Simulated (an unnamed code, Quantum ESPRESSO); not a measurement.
# Gate doping of 1T-CdCl2, 1 layer, part 2 of 7

Wanted: induced charge and band edges of 1T-CdCl2, 1 layer beside a charged plate.

Quantum ESPRESSO 7.5; plane-wave DFT, PBE, GBRV ultrasoft pseudopotentials; geometry by the unnamed code with PAW datasets.

So far: Set-up; Geometry from the unnamed code.

### Step 3. Self-consistent run: neutral sheet, no gate

The neutral sheet is the reference for densities and bands.

Level of this step: plane-wave DFT, PBE, GBRV ultrasoft pseudopotentials (Quantum ESPRESSO 7.5).

Input file g0.in:

```
&control
  prefix = 'g0'
  outdir = './out'
  pseudo_dir = './pseudo'
  calculation = 'scf'
  tprnfor = .true.
  tefield = .true.
  dipfield = .true.
/
&system
  ibrav = 0
  nat = 3
  ntyp = 2
  ecutwfc = 40
  ecutrho = 200
  occupations = 'smearing'
  smearing = 'fd'
  degauss = 0.004
  edir = 3
  emaxpos = 0.231812
  eopreg = 0.01
  eamp = 0.0
  nbnd = 19
/
&electrons
  conv_thr = 1e-07
  mixing_beta = 0.4
  electron_maxstep = 120
  mixing_mode = 'local-TF'
/
ATOMIC_SPECIES
  Cl  35.4500  cl_pbe_v1.4.uspp.F.UPF
  Cd  112.4140  cd_pbe_v1.uspp.F.UPF
CELL_PARAMETERS angstrom
  3.91500282318327 0.00000000000000 -0.00000000000000
  -1.95750141159163 3.39049190076451 0.00000000000000
  -0.00000000000000 0.00000000000000 23.78885438200000
ATOMIC_POSITIONS crystal
  Cl  0.666666666667 0.333333333333 0.439858430575
  Cd  -0.000000000000 -0.000000000000 0.499999984735
  Cl  0.333333333333 0.666666666667 0.560141584690
K_POINTS automatic
  12 12 1 0 0 0
```

The run is started by

```
OMP_NUM_THREADS=1 mpirun -n 4 pw.x -nk 4 -in g0.in > g0.out
```

Log:

```text
Program PWSCF v.7.5 starts
[citation notice left out]

     Parallel version (MPI & OpenMP), running on       4 processor cores
     Number of MPI processes:                 4
     Threads/MPI process:                     1

     MPI processes distributed on     1 nodes
[...]
Current dimensions of program PWSCF are:
     Max number of different atomic species (ntypx) = 10
     Max number of k-points (npk) =  40000
     Max angular momentum in pseudopotentials (lmaxx) =  4
     Presently no symmetry can be used with electric field

     K-points division:     npool     =       4
     Subspace diagonalization in iterative solution of the eigenvalue problem:
     a serial algorithm will be used

     G-vector sticks info
     --------------------
     sticks:   dense  smooth     PW     G-vecs:    dense   smooth      PW
     Sum         745     595    199               101795    72739   13369

     Using Slab Decomposition

     bravais-lattice index     =            0
     lattice parameter (alat)  =       7.3983  a.u.
     unit-cell volume          =    2130.9091 (a.u.)^3
     number of atoms/cell      =            3
     number of atomic types    =            2
     number of electrons       =        26.00
     number of Kohn-Sham states=           19
     kinetic-energy cutoff     =      40.0000  Ry
     charge density cutoff     =     200.0000  Ry
     scf convergence threshold =      1.0E-07
     mixing beta               =       0.4000
     number of iterations used =            8  local-TF  mixing
     Exchange-correlation= SLA  PW   PBE  PBE
                           (   1   4   3   4   0   0   0)

     celldm(1)=   7.398283  celldm(2)=   0.000000  celldm(3)=   0.000000
     celldm(4)=   0.000000  celldm(5)=   0.000000  celldm(6)=   0.000000

     crystal axes: (cart. coord. in units of alat)
               a(1) = (   1.000000   0.000000  -0.000000 )
               a(2) = (  -0.500000   0.866025   0.000000 )
               a(3) = (  -0.000000   0.000000   6.076331 )

     reciprocal axes: (cart. coord. in units 2 pi/alat)
               b(1) = (  1.000000  0.577350  0.000000 )
               b(2) = ( -0.000000  1.154701 -0.000000 )
               b(3) = (  0.000000  0.000000  0.164573 )

     PseudoPot. # 1 for Cl read from file:
     ./pseudo/cl_pbe_v1.4.uspp.F.UPF
     Pseudo is Ultrasoft + core correction, Zval =  7.0
     Generated by new atomic code, or converted to UPF format
     Using radial grid of  909 points,  6 beta functions with:
                l(1) =   0
                l(2) =   0
                l(3) =   1
                l(4) =   1
                l(5) =   2
                l(6) =   2
     Q(r) pseudized with  8 coefficients,  rinner =    1.300   1.300   1.300
                                                       1.300   1.300

     PseudoPot. # 2 for Cd read from file:
     ./pseudo/cd_pbe_v1.uspp.F.UPF
     Pseudo is Ultrasoft + core correction, Zval = 12.0
     Generated by new atomic code, or converted to UPF format
     Using radial grid of  889 points,  6 beta functions with:
                l(1) =   0
                l(2) =   0
                l(3) =   1
                l(4) =   1
                l(5) =   2
                l(6) =   2
     Q(r) pseudized with  6 coefficients,  rinner =    1.000   1.000   1.000
                                                       1.000   1.000

     atomic species   valence    mass     pseudopotential
     Cl                7.00    35.45000     Cl( 1.00)
     Cd               12.00   112.41400     Cd( 1.00)

     No symmetry found

   Cartesian axes

     site n.     atom                  positions (alat units)
         1        Cl     tau(   1) = (   0.5000000   0.2886751   2.6727256  )
         2        Cd     tau(   2) = (   0.0000000   0.0000000   3.0381656  )
         3        Cl     tau(   3) = (  -0.0000000   0.5773503   3.4036059  )

     number of k points=    74  Fermi-Dirac smearing, width (Ry)=  0.0040
                       cart. coord. in units 2pi/alat
        k(    1) = (   0.0000000   0.0000000   0.0000000), wk =   0.0138889
        k(    2) = (   0.0000000   0.0962250   0.0000000), wk =   0.0277778
        k(    3) = (   0.0000000   0.1924501   0.0000000), wk =   0.0277778
        k(    4) = (   0.0000000   0.2886751   0.0000000), wk =   0.0277778
        k(    5) = (   0.0000000   0.3849002   0.0000000), wk =   0.0277778
        k(    6) = (   0.0000000   0.4811252   0.0000000), wk =   0.0277778
        k(    7) = (   0.0000000  -0.5773503   0.0000000), wk =   0.0138889
        k(    8) = (   0.0833333   0.0481125   0.0000000), wk =   0.0277778
        k(    9) = (   0.0833333   0.1443376   0.0000000), wk =   0.0277778
        k(   10) = (   0.0833333   0.2405626   0.0000000), wk =   0.0277778
[...]
k(   74) = (  -0.5000000  -0.8660254   0.0000000), wk =   0.0138889

     Dense  grid:   101795 G-vectors     FFT dimensions: (  36,  36, 216)

     Smooth grid:    72739 G-vectors     FFT dimensions: (  30,  30, 192)

     Initial potential from superposition of free atoms

     starting charge      25.4999, renormalised to      26.0000

     negative rho (up, down):  5.346E-02 0.000E+00

     Adding external electric field

     Computed dipole along edir(3) :
        Dipole               -0.0000 Ry au,         -0.0001 Debye
        Dipole field         -0.0000 Ry au,

        Potential amp.        0.0000 Ry
        Total length         44.5049 bohr

     Starting wfcs are   17 randomized atomic wfcs +    2 random wfcs

     Self-consistent Calculation

     iteration #  1     ecut=    40.00 Ry     beta= 0.40
     Davidson diagonalization with overlap
     ethr =  1.00E-02,  avg # of iterations =  5.9

     Threshold (ethr) on eigenvalues was too large:
     Diagonalizing with lowered threshold

     Davidson diagonalization with overlap
     ethr =  1.80E-04,  avg # of iterations =  7.7

     negative rho (up, down):  5.299E-02 0.000E+00

     Adding external electric field

     Computed dipole along edir(3) :
        Dipole               -0.0001 Ry au,         -0.0003 Debye
        Dipole field         -0.0000 Ry au,

        Potential amp.        0.0001 Ry
        Total length         44.5049 bohr

     total energy              =    -181.55384371 Ry
[...]
estimated scf accuracy    <       0.00042365 Ry

     iteration #  5     ecut=    40.00 Ry     beta= 0.40
[...]
negative rho (up, down):  5.479E-02 0.000E+00

[...]
Dipole                0.0556 Ry au,          0.1412 Debye
[...]
total energy              =    -181.54773452 Ry
     estimated scf accuracy    <       0.00012694 Ry

     iteration #  6     ecut=    40.00 Ry     beta= 0.40
[...]
negative rho (up, down):  5.489E-02 0.000E+00

[...]
Dipole                0.0595 Ry au,          0.1513 Debye
[...]
total energy              =    -181.54773668 Ry
     estimated scf accuracy    <       0.00010011 Ry

     iteration #  7     ecut=    40.00 Ry     beta= 0.40
[...]
negative rho (up, down):  5.345E-02 0.000E+00

[...]
Dipole                0.0391 Ry au,          0.0993 Debye
[...]
total energy              =    -181.54769884 Ry
     estimated scf accuracy    <       0.00007032 Ry

     iteration #  8     ecut=    40.00 Ry     beta= 0.40
[...]
c_bands:  1 eigenvalues not converged
     c_bands:  1 eigenvalues not converged
[...]
negative rho (up, down):  5.296E-02 0.000E+00

[...]
Dipole                0.0279 Ry au,          0.0709 Debye
[...]
total energy              =    -181.54769172 Ry
     estimated scf accuracy    <       0.00002160 Ry

     iteration #  9     ecut=    40.00 Ry     beta= 0.40
[...]
negative rho (up, down):  5.292E-02 0.000E+00

[...]
Dipole                0.0172 Ry au,          0.0436 Debye
[...]
total energy              =    -181.54768104 Ry
     estimated scf accuracy    <       0.00001686 Ry

     iteration # 10     ecut=    40.00 Ry     beta= 0.40
[...]
negative rho (up, down):  5.248E-02 0.000E+00

[...]
Dipole                0.0109 Ry au,          0.0277 Debye
[...]
total energy              =    -181.54767647 Ry
     estimated scf accuracy    <       0.00000835 Ry

     iteration # 11     ecut=    40.00 Ry     beta= 0.40
[...]
negative rho (up, down):  5.178E-02 0.000E+00

[...]
Dipole                0.0029 Ry au,          0.0073 Debye
[...]
total energy              =    -181.54767419 Ry
     estimated scf accuracy    <       0.00000439 Ry

     iteration # 12     ecut=    40.00 Ry     beta= 0.40
[...]
negative rho (up, down):  5.166E-02 0.000E+00

[...]
Dipole                0.0014 Ry au,          0.0034 Debye
[...]
total energy              =    -181.54767390 Ry
     estimated scf accuracy    <       0.00000107 Ry

     iteration # 13     ecut=    40.00 Ry     beta= 0.40
[...]
negative rho (up, down):  5.166E-02 0.000E+00

[...]
Dipole                0.0006 Ry au,          0.0016 Debye
[...]
total energy              =    -181.54767390 Ry
     estimated scf accuracy    <       0.00000025 Ry

     iteration # 14     ecut=    40.00 Ry     beta= 0.40
[...]
negative rho (up, down):  5.160E-02 0.000E+00

[...]
Dipole                0.0004 Ry au,          0.0009 Debye
[...]
total energy              =    -181.54767395 Ry
     estimated scf accuracy    <       0.00000010 Ry

     iteration # 15     ecut=    40.00 Ry     beta= 0.40
[...]
negative rho (up, down):  5.160E-02 0.000E+00

[...]
Dipole                0.0001 Ry au,          0.0002 Debye
[...]
End of self-consistent calculation

          k = 0.0000 0.0000 0.0000 (  9157 PWs)   bands (ev):

   -18.8290 -18.3115 -11.7624 -11.7624 -11.5750 -11.3793 -11.3793  -7.8737
    -5.9800  -5.9800  -5.9735  -5.4567  -5.4567  -1.5831   0.7638   2.0743
     2.1593   2.5548   3.0852

          k = 0.0000 0.0962 0.0000 (  9147 PWs)   bands (ev):

   -18.8032 -18.3106 -11.7498 -11.7422 -11.5604 -11.3853 -11.3804  -7.8985
    -6.1363  -6.0342  -5.9458  -5.5902  -5.4612  -1.4042   0.9843   2.1427
     2.2461   2.5906   3.1636

          k = 0.0000 0.1925 0.0000 (  9151 PWs)   bands (ev):

   -18.7308 -18.3084 -11.7185 -11.6863 -11.5197 -11.4006 -11.3789  -7.9811
    -6.5056  -6.1829  -5.9346  -5.8458  -5.4701  -0.9999   1.4751   2.2864
     2.5084   2.6858   3.2938

          k = 0.0000 0.2887 0.0000 (  9125 PWs)   bands (ev):

   -18.6273 -18.3070 -11.6861 -11.6177 -11.4560 -11.4146 -11.3632  -8.1286
    -6.9482  -6.3855  -6.2430  -5.7582  -5.4778  -0.6542   1.6720   2.6571
     2.9350   3.0718   3.5698

          k = 0.0000 0.3849 0.0000 (  9147 PWs)   bands (ev):

   -18.5155 -18.3099 -11.6686 -11.5867 -11.4094 -11.3633 -11.3282  -8.3054
    -7.3822  -6.5865  -6.4387  -5.6608  -5.4831  -0.5681   1.6621   3.2926
     3.4361   3.7130   4.0460

          k = 0.0000 0.4811 0.0000 (  9081 PWs)   bands (ev):

   -18.4199 -18.3229 -11.6648 -11.5959 -11.3924 -11.2903 -11.2669  -8.4423
    -7.7104  -6.7329  -6.5194  -5.5933  -5.4862  -0.6422   1.6694   3.8221
     3.9733   4.3521   4.4380

[...]
the Fermi energy is    -3.7786 ev

!    total energy              =    -181.54767392 Ry
     estimated scf accuracy    <       0.00000003 Ry
     smearing contrib. (-TS)   =      -0.00000000 Ry
     internal energy E=F+TS    =    -181.54767392 Ry

     The total energy is F=E-TS. E is the sum of the following terms:
     one-electron contribution =    -963.80522489 Ry
     hartree contribution      =     490.58038029 Ry
     xc contribution           =     -58.28564101 Ry
     ewald contribution        =     349.96281168 Ry
     electric field correction =       0.00000000 Ry

     convergence has been achieved in  15 iterations

     negative rho (up, down):  5.160E-02 0.000E+00

     Forces acting on atoms (cartesian axes, Ry/au):

     atom    1 type  1   force =    -0.00000008    0.00000046   -0.00123691
     atom    2 type  2   force =    -0.00000029   -0.00000034   -0.00001655
     atom    3 type  1   force =     0.00000037   -0.00000013    0.00125346

     Total force =     0.001761     Total SCF correction =     0.000277
     SCF correction compared to forces is large: reduce conv_thr to get better values

[...]
=------------------------------------------------------------------------------=
   JOB DONE.
=------------------------------------------------------------------------------=
[key lines of the parts left out:]
Dipole field          0.0000 Ry au,
```

Numbers from this step:

```
free energy                          : -2470.0819 eV
Fermi energy                         : -3.779 eV
dipole along the normal              : 4.16e-5 e·Å
valence top, on the run's zero       : -5.457 eV
conduction bottom, on the run's zero : -1.583 eV
gap by band count                    : 3.874 eV
```

The run needed 15 iterations to bring the estimated error under 1e-07 Ry.

### Step 4. Density by pp.x

plot_num = 0 writes the valence density.

Input file g0.rho.in:

```
&inputpp
  prefix = 'g0'
  outdir = './out'
  filplot = 'g0.rho.dat'
  plot_num = 0
/
```

The run is started by

```
OMP_NUM_THREADS=1 mpirun -n 4 pp.x -in g0.rho.in > g0.rho.out
```

Log:

```text
[banner, memory and clock lines left out]
Program POST-PROC v.7.5 starts

          URL

     ./out/g0.save/

     IMPORTANT: XC functional enforced from input :
     Exchange-correlation= PBE
                           (   1   4   3   4   0   0   0)
     Any further DFT definition will be discarded
     Please, verify this is what you really want

     negative rho (up, down):  5.160E-02 0.000E+00

     Adding external electric field

     Computed dipole along edir(3) :
        Dipole                0.0001 Ry au,          0.0002 Debye
        Dipole field          0.0000 Ry au,

        Potential amp.       -0.0000 Ry
        Total length         44.5049 bohr

     Calling punch_plot, plot_num =   0
     Writing data to file  g0.rho.dat
     Message from routine chdens:
     namelist plot not found or invalid, exiting
```

Read from the output:

```
electrons by integration : 26.00 e
```

Mean over planes. Table of valence density, planar mean by z:

| z (Å) | valence density, planar mean (e/Å³) |
| --- | --- |
| 7.0 | 2.1e-5 |
| 7.5 | 1.1e-4 |
| 8.0 | 5.6e-4 |
| 8.5 | 0.00295 |
| 9.0 | 0.0162 |
| 9.5 | 0.0864 |
| 10.0 | 0.299 |
| 10.5 | 0.366 |
| 11.0 | 0.373 |
| 11.5 | 0.608 |
| 12.0 | 0.737 |
| 12.5 | 0.420 |
| 13.0 | 0.393 |
| 13.5 | 0.356 |
| 14.0 | 0.199 |
| 14.5 | 0.0433 |
| 15.0 | 0.00784 |
| 15.5 | 0.00146 |
| 16.0 | 2.8e-4 |
| 16.5 | 5.3e-5 |

Valence density in the ca plane at fractional y = 0.333, with atoms of Cl within 0.2 Å of it. It is the smooth field of the valence electrons, not physical close to the nuclei.

Ten steps, logarithmic in the rise over the least value, from '0' (0.0 e/Å³) to '9' (1.6 e/Å³), each cell a mean:
```
00000000000000001356776543344321000000000000
00000000000000012479998643222211000000000000
00000000000000013589799753211100000000000000
00000000000000013689699753211100000000000000
00000000000000012579998643222110000000000000
00000000000000001357776544333321000000000000
00000000000000000134555555555542100000000000
00000000000000000012334556666643100000000000
00000000000000000012234556666643100000000000
00000000000000000124444555555542100000000000
```
Columns run along c (16.0 Å, from fractional 0.13 to 0.81 of the cell), rows up along a (3.9 Å). Atoms in or near the plane, at fractional coordinates: Cl at (0.44, 0.67).

### Step 5. Potential by pp.x

The neutral sheet's potential is written as the reference.

Input file g0.pot.in:

```
&inputpp
  prefix = 'g0'
  outdir = './out'
  filplot = 'g0.pot.dat'
  plot_num = 11
/
```

The run is started by

```
OMP_NUM_THREADS=1 mpirun -n 4 pp.x -in g0.pot.in > g0.pot.out
```

[end of part 2 of 7]

[Logs are printed without paths, hosts, clocks, repeated set-up lines and the standing remarks that a program may print on its own settings, such as how far it seeks lower states.]

[Hosts, paths, dates, database ids (printed as entryN), source tags and the programs' standing remarks are cut or masked in the printed files.]

[Maps of the electrostatic potential energy from the unnamed code leave out the sawtooth potential of an applied field or a dipole correction, so their vacuum need not be flat; planar profiles and work functions include it.]
